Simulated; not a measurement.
**What BaH2 (model cell, started as rutile) distorts into**

Wanted: the energy along a soft mode of BaH2 (model cell, started as rutile) and the structure at the end.

Method: DFT PBEsol, scalar-relativistic, plane waves, PAW.

This is a report of a sequence of runs, with most program output left out.

The structure was built from a prototype and need not be the compound's stable phase.

## Step 1: Set-up

It takes space group P4_2/mnm (No. 136, tetragonal). The conventional cell has a = 5.768 Å, b = 5.768 Å, c = 4.349 Å, α = 90.00°, β = 90.00°, γ = 90.00°. Nearest to Ba lie 6 H at 2.60 to 2.63 Å. Nearest to H lie 3 Ba at 2.60 to 2.63 Å. Farther neighbours are not listed.

## Step 2: Response at finite wavevector

The cell comes from relaxations at this level that are not shown. The mesh has a single point along some directions, so zone-edge points there are not solved. Linear response on a 1×1×2 q mesh gives force constants as far as a supercell of that size would.

File input.yaml:

```yaml
crystal:
  lattice:
    - [5.7680838201, 0.0, 0.0]
    - [0.0, 5.7680838201, 0.0]
    - [0.0, 0.0, 4.3488321063]
  atoms:
    - { symbol: Ba, position: [0.0, 0.0, 0.0] }
    - { symbol: Ba, position: [0.5, 0.5, 0.5] }
    - { symbol: H, position: [0.318651767, 0.318651767, 0.0] }
    - { symbol: H, position: [0.681348233, 0.681348233, 0.0] }
    - { symbol: H, position: [0.818651767, 0.181348233, 0.5] }
    - { symbol: H, position: [0.181348233, 0.818651767, 0.5] }
kpoints:
  mp_grid: { grid: [4, 4, 6] }
hamiltonian:
  xc: pbesol
scf:
  occupations: { method: fixed }
output:
  eigenvalues: true
phonons:
  method: dfpt
  dielectric: true
  rigid_motions: translations
  raman: true
  qmesh: [1, 1, 2]
  temperatures: { t_max: 1000, t_step: 50 }
  qpath:
    path:
      - [[0.0, 0.0, 0.0], [0.0, 0.5, 0.0], [0.5, 0.5, 0.0], [0.0, 0.0, 0.0], [0.0, 0.0, 0.5], [0.0, 0.5, 0.5], [0.5, 0.5, 0.5], [0.0, 0.0, 0.5]]
      - [[0.0, 0.5, 0.0], [0.0, 0.5, 0.5]]
      - [[0.5, 0.5, 0.0], [0.5, 0.5, 0.5]]
    npoints: 10
```

Launch:

```
$ dft run input.yaml --threads 8 --pin off --max-ram 14336MiB --backend cpu --events-out ev --progress --plain --runs-dir out
```

Elapsed: 64 s, on 8 threads of Arm Neoverse V2, shared host; peak memory 2 GiB.

This step gave:

```
gap on the k-mesh                                             : 1.655 eV
volume per atom                                               : 24.11 Å³
sum-rule residual before enforcement                          : 6.31e-5 eV/Å²
miss of the charge sum rule                                   : 2.28e-4 e
estimated error of the dielectric tensor                      : 0.01087
estimated error of the Born charges                           : 0.01079 e
point group                                                   : 4/mmm
highest optical mode at the zone centre (no LO-TO term)       : 1029 cm⁻¹
lowest optical zone-centre mode                               : -187.3 cm⁻¹
mean high-frequency dielectric constant                       : 3.512
largest Born charge (third of the trace)                      : 2.218 e
top of the zone-centre spectrum with the field                : 1029 cm⁻¹
lowest mode on the q mesh (acoustic modes at Γ apart)         : -187.3 cm⁻¹
highest frequency at a solved wavevector (no LO-TO term at Γ) : 1029 cm⁻¹
```

Frequencies (cm⁻¹) solved at each irreducible wavevector; negative means imaginary. Frequencies by wavevector, by row:

```
q in reciprocal lattice units  star  mode 1  mode 2  mode 3  mode 4  mode 16  mode 17  mode 18
                        0 0 0     1  -187.3  -187.3  -140.9       0      782    924.6     1029
                     0 0 -0.5     1  -101.5  -101.5    61.7    61.7    856.6    957.6    957.6
```

Symmetry leaves 2 wavevectors to solve. The lowest mode among them, the acoustic zeros apart, lies at Γ and is imaginary, 187.3i cm⁻¹, so the energy falls along it.

The log warns of the k mesh: “the force constants stand on the 4×4×6 k-mesh, whose period is 13.55 times the interband length at k = (0.0000, 0.0000, 0.0000), direct gap 1.655 eV, under 14: take them and everything formed from them as unconverged”.

## Step 3: The mode frozen in, largest atomic shift 0 Å

The mode followed lies at Γ with frequency 187.3i cm⁻¹ and is 2-fold degenerate, the softest among the wavevectors solved. At small amplitude the distorted cell has space group no. 31 by a symmetry search on the positions. The undistorted cell that holds it gives the zero of energy on the same k mesh.

input.yaml, the sections that differ from step 2:

```yaml
scf:
  occupations: { method: gaussian, width: 0.02 }
output:
  forces: true
  stress: true
  eigenvalues: true
# crystal, kpoints, hamiltonian: as in step 2
# phonons: removed
```

The job ended after 1.2 s (8 threads; peak memory 0.49 GiB; 4.3 s of CPU time).

Numbers from this step:

| Quantity | Value |
| --- | --- |
| pressure | -0.003039 GPa |
| energy from the undistorted cell | 0 meV/atom |

At this level the gap is 1.66 eV on the k-mesh of the self-consistent run, which can miss the band edges.

## Step 4: The mode frozen in, largest atomic shift 0.32 Å

The atoms are moved along the unstable eigenvector, the largest shift by 0.32 Å, with the cell fixed.

input.yaml, the sections that differ from step 3:

```yaml
crystal:
  lattice:
    - [5.7680838201, 0.0, 0.0]
    - [0.0, 5.7680838201, 0.0]
    - [0.0, 0.0, 4.3488321063]
  atoms:
    - { symbol: Ba, position: [0.0006101572, -0.0024591795, 0.0] }
    - { symbol: Ba, position: [0.5006101572, 0.5024591795, 0.5] }
    - { symbol: H, position: [0.2770887455, 0.3553980592, 0.0] }
    - { symbol: H, position: [0.6397852115, 0.7180945251, 0.0] }
    - { symbol: H, position: [0.7770887455, 0.1446019408, 0.5] }
    - { symbol: H, position: [0.1397852115, 0.7819054749, 0.5] }
# kpoints, hamiltonian, scf, output: as in step 3
```

It took 1.2 s on 8 threads; peak memory 0.45 GiB.

Numbers from this step:

- pressure: -0.7214 GPa
- gap on the k-mesh: 1.960 eV
- energy from the undistorted cell: -2.937 meV/atom

The energy, extrapolated to zero smearing, is -2.94 meV/atom against the undistorted cell.

The run ends at a pressure of -0.72 GPa, with forces up to 0.25 eV/Å.

## Step 5: Energy along the mode, all amplitudes (two of the runs are shown above)

An imaginary frequency means negative curvature, so the energy should fall and then rise again as anharmonic terms take over.

Numbers from this step:

| Quantity | Value |
| --- | --- |
| depth at the lowest point sampled | 2.937 meV/atom |
| largest atomic shift at that point | 0.32 Å |

Table of energy from the parent by largest atomic shift:

```
largest atomic shift (Å)  energy from the parent (meV/atom)
                   0.000                                  0
                   0.040                             -0.079
                   0.080                             -0.307
                   0.140                             -0.883
                   0.220                              -1.89
                   0.320                              -2.94
                   0.450                              -2.54
                   0.600                               2.81
```

Displacement at unit largest shift by atom:

```
atom   x (Å)   y (Å)  z (Å)   size
 Ba1   0.011  -0.044  0.000  0.045
 Ba2   0.011   0.044  0.000  0.045
  H3  -0.749   0.662  0.000  1.000
  H4  -0.749   0.662  0.000  1.000
  H5  -0.749  -0.662  0.000  1.000
  H6  -0.749  -0.662  0.000  1.000
```

The lowest of the steps tried is at 0.32 Å, 2.94 meV/atom below the parent; the bottom of the well need not coincide with a step.

## Step 6: Relaxation from the frozen mode

Starting from the lowest point found, all atoms and the cell are let go, so that strain and other modes of the same symmetry can join in.

Changes to input.yaml since step 4:

```diff
@@ -17,3 +17,3 @@
 scf:
-  occupations: { method: gaussian, width: 0.02 }
+  occupations: { method: fixed }
 output:
@@ -22 +22,6 @@
   eigenvalues: true
+relax:
+  adjacent_minimum: "off"
+  f_tol: 0.002
+  max_steps: 120
+  cell: { stress_tol: 0.03 }
```

Wall time 26 s (8 threads); peak memory 0.51 GiB.

Step by step:

```
step  energy less that of the first step (eV)  largest force component (eV/Å)  pressure (GPa)  volume (Å³)
   1                                   0.0000                          0.2497           -0.72       144.69
   2                                  -0.0202                          0.4329           -0.01       138.35
   3                                  -0.1307                          0.2281           -0.48       135.44
   4                                  -0.3486                          0.2276           -1.24       128.42
   5                                  -0.5311                          0.1782           -1.15       119.22
   6                                  -0.5783                          0.2134            0.76       110.11
   7                                  -0.7096                          0.1113            0.11       113.00
   8                                  -0.8106                          0.2096           -0.34       112.43
   9                                  -0.9123                          0.1441           -0.91       110.90
  10                                  -1.0228                          0.1184           -0.26       107.66
  11                                  -1.0253                          0.5023           -0.75       108.79
  12                                  -1.0277                          0.5424            0.95       105.32
  13                                  -1.0740                          0.0074            0.11       106.24
  14                                  -1.0740                          0.0090           -0.06       106.97
  15                                  -1.0742                          0.0008            0.00       106.71
 16*                                  -1.0769                          0.0015            0.02       106.71
  17                                  -1.0772                          0.0011            0.01       106.68
  18                                  -1.0772                          0.0002            0.00       106.72
 19*                                  -1.0772                          0.0002            0.00       106.72
```

Relaxation steps marked * repeat the geometry before them on a plane-wave basis chosen anew for their cell, so energy and pressure can jump there.

The run keeps the 4 symmetry operations that it works with, so distortions that break them were not tested.

```
     cell as run  before  after   change
           a (Å)   5.768  4.001  -30.6 %
           b (Å)   5.768  6.668  +15.6 %
           c (Å)   4.349  4.000   -8.0 %
volume (Å³/atom)   24.11  17.79  -26.2 %
```

The atoms that moved most (Å, as changes of fractional coordinates times the final cell):

```
atom      dx      dy     dz  length
  H5  -0.552  -0.301  0.000   0.628
  H3  -0.552   0.301  0.000   0.628
 Ba1   0.554  -0.066  0.000   0.558
 Ba2   0.554   0.066  0.000   0.558
  H6  -0.003  -0.213  0.000   0.213
  H4  -0.003   0.213  0.000   0.213
```

Numbers from this step:

- pressure: -0.001732 GPa
- gap on the k-mesh: 2.353 eV
- volume per atom: 17.79 Å³

The distorted start has space group Pmn2_1; the relaxation ends in P4/nmm.

## Step 7: Modes of the new phase

A relaxed structure may still be a saddle point, so its zone-centre modes are computed. The response to a homogeneous field gives the Born charges and the dielectric tensor, and its change with displacement the Raman tensors.

File input.yaml:

```yaml
crystal:
  lattice:
    - [4.0009160132, 0.0, 0.0]
    - [0.0, 6.6676387171, 0.0]
    - [0.0, 0.0, 4.0004309819]
  atoms:
    - { symbol: Ba, position: [0.1391576106, -0.0124121174, 0.0] }
    - { symbol: Ba, position: [0.6391576106, 0.5124121174, 0.5] }
    - { symbol: H, position: [0.1391780823, 0.4005196963, 0.0] }
    - { symbol: H, position: [0.6391484213, 0.7499899357, 0.0] }
    - { symbol: H, position: [0.6391780823, 0.0994803037, 0.5] }
    - { symbol: H, position: [0.1391484213, 0.7500100643, 0.5] }
kpoints:
  mp_grid: { grid: [4, 4, 6] }
hamiltonian:
  xc: pbesol
scf:
  occupations: { method: fixed }
output:
  eigenvalues: true
phonons:
  method: dfpt
  dielectric: true
  rigid_motions: translations
  raman: true
```

The job ended after 70 s (8 threads; peak memory 1.8 GiB; 8.7 min of CPU time).

Numbers from this step:

```yaml
sum_rule_residual_before_enforcement: 7.42e-5 eV/Å²
miss_of_the_charge_sum_rule: 0.002069 e
estimated_error_of_the_dielectric_tensor: 0.01152
estimated_error_of_the_born_charges: 0.01105 e
point_group: mm2
highest_optical_mode_at_the_zone_centre_no_lo_to_term: 977.6 cm⁻¹
lowest_optical_zone_centre_mode: 80.75 cm⁻¹
mean_high_frequency_dielectric_constant: 4.523
largest_born_charge_third_of_the_trace: 2.055 e
mean_static_dielectric_constant: 10.52
top_of_the_zone_centre_spectrum_with_the_field: 1056 cm⁻¹
```

Without the LO-TO term. Patterns of degenerate modes are one choice out of their space. Modes at Γ, with each element's share of the kinetic energy:

```
mode  frequency (cm⁻¹)  Ba %  H %
   1               0.0    99    1
   2               0.0    99    1
   3               0.0    99    1
   4              80.8   100    0
   5              80.8   100    0
   6             130.9   100    0
   7             462.2     1   99
   8             462.3     1   99
   9             525.1     0  100
  10             525.1     0  100
  11             596.0     1   99
  12             688.5     0  100
  13             762.1     1   99
  14             762.3     1   99
  15             823.5     0  100
  16             830.0     0  100
  17             830.7     0  100
  18             977.6     0  100
```

Displacements in mode 4 (80.8 cm⁻¹), the largest set to 1:
```
Ba1  0.00  0.00 -1.00
Ba2  0.00  0.00  1.00
H3   0.00  0.00  0.47
H4   0.00  0.00  0.57
H5   0.00  0.00 -0.47
H6   0.00  0.00 -0.57
```

Displacements in mode 6 (130.9 cm⁻¹), the largest set to 1:
```
Ba1  0.00  1.00  0.00
Ba2  0.00 -1.00  0.00
H3   0.00 -0.29  0.00
H4   0.00  0.00  0.00
H5   0.00  0.29  0.00
H6   0.00  0.00  0.00
```

Optical modes at the zone centre, without and with the macroscopic field of the longitudinal modes; each column is sorted by frequency, so a row need not hold one and the same mode. Modes with and without the field, by row:

```
rank among optical modes  no field (cm⁻¹)  q along (1, 0, 0) (cm⁻¹)  q along (0, 1, 0) (cm⁻¹)  q along (0, 0, 1) (cm⁻¹)
                       1             80.8                      80.8                      80.8                      80.8
                       2             80.8                      80.8                      80.8                      80.8
                       3            130.9                     130.9                     130.9                     130.9
                       4            462.2                     462.2                     462.2                     462.3
                       5            462.3                     525.1                     462.3                     525.1
                       6            525.1                     525.1                     525.1                     525.1
                       7            525.1                     587.1                     525.1                     587.2
                       8              596                       596                     688.5                       596
                       9            688.5                     688.5                     762.1                     688.5
                      10            762.1                     762.3                     762.3                     762.1
                      11            762.3                     823.5                       796                     823.5
                      12            823.5                       830                     823.5                       830
                      13              830                     830.7                       830                     830.7
                      14            830.7                     939.2                     830.7                     939.2
                      15            977.6                     977.6                      1056                     977.6
```

Born charge (rows field, columns displacement) (e), principal values of the symmetric part by kind of site:

```
atom  atoms with these values    low  middle   high   mean
 Ba1                        2   2.04    2.04   2.08   2.06
  H3                        2  -1.08   -1.08  -1.06  -1.08
  H4                        2  -1.02   -0.96  -0.96  -0.98
```

In full for Ba1:

```
2.04 0.00 0.00
0.00 2.08 0.00
0.00 0.00 2.04
```

High-frequency dielectric tensor:

```
4.49 0.00 0.00
0.00 4.59 0.00
0.00 0.00 4.49
```

Static dielectric tensor (ions relaxed, fixed cell):

```
11.00  0.00  0.00
 0.00  9.56  0.00
 0.00  0.00 11.01
```

Transverse modes. Infrared lines, with heights relative to the strongest:

```
position (cm⁻¹)  lines merged  relative intensity
             81             2                 0.0
            131             1                 0.0
            462             2                 100
            525             2                 0.0
            596             1                  76
            688             1                 0.0
            762             2                  81
            824             1                 0.0
            830             1                 0.0
            831             1                 0.0
            978             1                  18
```

Activity x (w_L - w)^4 (n + 1)/w, 532 nm, 300 K; modes without the macroscopic field alone. Lines of the Raman spectrum (strongest = 100):

```
position (cm⁻¹)  lines merged  relative intensity
             81             2                 6.3
            131             1                  11
            462             2                 0.0
            525             2                  19
            596             1                 0.0
            688             1                  77
            762             2                 0.0
            824             1                 100
            830             1                  63
            831             1                  63
            978             1                 0.0
```

Before it was imposed, the acoustic sum rule was missed by 7.4e-5 eV/Å² and the charge sum rule by 0.0021 e. Small misses are needed for a sound result but don't prove that mesh and cutoff are converged. The lowest optical mode is real, 80.8 cm⁻¹.

The log warns of the k mesh: “the force constants stand on the 4×4×6 k-mesh, whose period is 13.59 times the interband length at k = (0.2500, -0.5000, 0.3333), direct gap 3.226 eV, under 14: take them and everything formed from them as unconverged”.

## Step 8: Outcome

```
unstable mode of the parent                                                      : q = (0, 0, 0), 187i cm⁻¹
depth at the lowest point sampled                                                : 2.94 meV/atom
largest atomic shift at that point                                               : 0.32 Å
space group reached (within 0.01 Å)                                              : P4/nmm
energy gained over the parent (first relaxation, on the mesh of the frozen mode) : 182 meV/atom
volume per atom, phase reached                                                   : 17.8 Å³
gap on the k-mesh, phase reached                                                 : 2.35 eV
lowest optical zone-centre mode, phase reached                                   : 80.8 cm⁻¹
highest optical mode at the zone centre (no LO-TO term), phase reached           : 978 cm⁻¹
```

**Reading.** Along this mode the structure falls into P4/nmm, 182 meV/atom below the parent. At the parent's cell the well is 2.937 meV/atom deep on the steps tried, with its lowest point at a shift of 0.32 Å. Relaxing atoms and cell changes the gain by +179.53 meV/atom against the lowest step (energies at zero smearing). Most of the total comes from this relaxation. The new phase has no imaginary mode at the zone centre of its cell; other wavevectors were not checked. Of the 4 patterns followed to their end from this parent, this one reaches the lowest energy. Each path keeps the symmetry of its pattern, so a lower phase may lie along a pattern not tried. With the field response the log warns that the k mesh is coarse for the force constants too, so the frequencies may not be converged. The q mesh is too sparse to interpolate, so only the solved wavevectors are given. The program warns that the interpolation holds no quadrupole term, so branches close to Γ can be off in this crystal. The volume moved by more than a tenth on the k mesh of the start, so the energy gain is rough. Spin-orbit coupling is left out, which can matter for the heavy elements here. The starting cell was built on a prototype and not taken from a measurement, so the phase need not exist.

[Logs are printed without paths, hosts, clocks, repeated set-up lines and the standing remarks that a program may print on its own settings, such as how far it seeks lower states.]

[Hosts, paths, dates, database ids (printed as entryN), source tags and the programs' standing remarks are cut or masked in the printed files.]
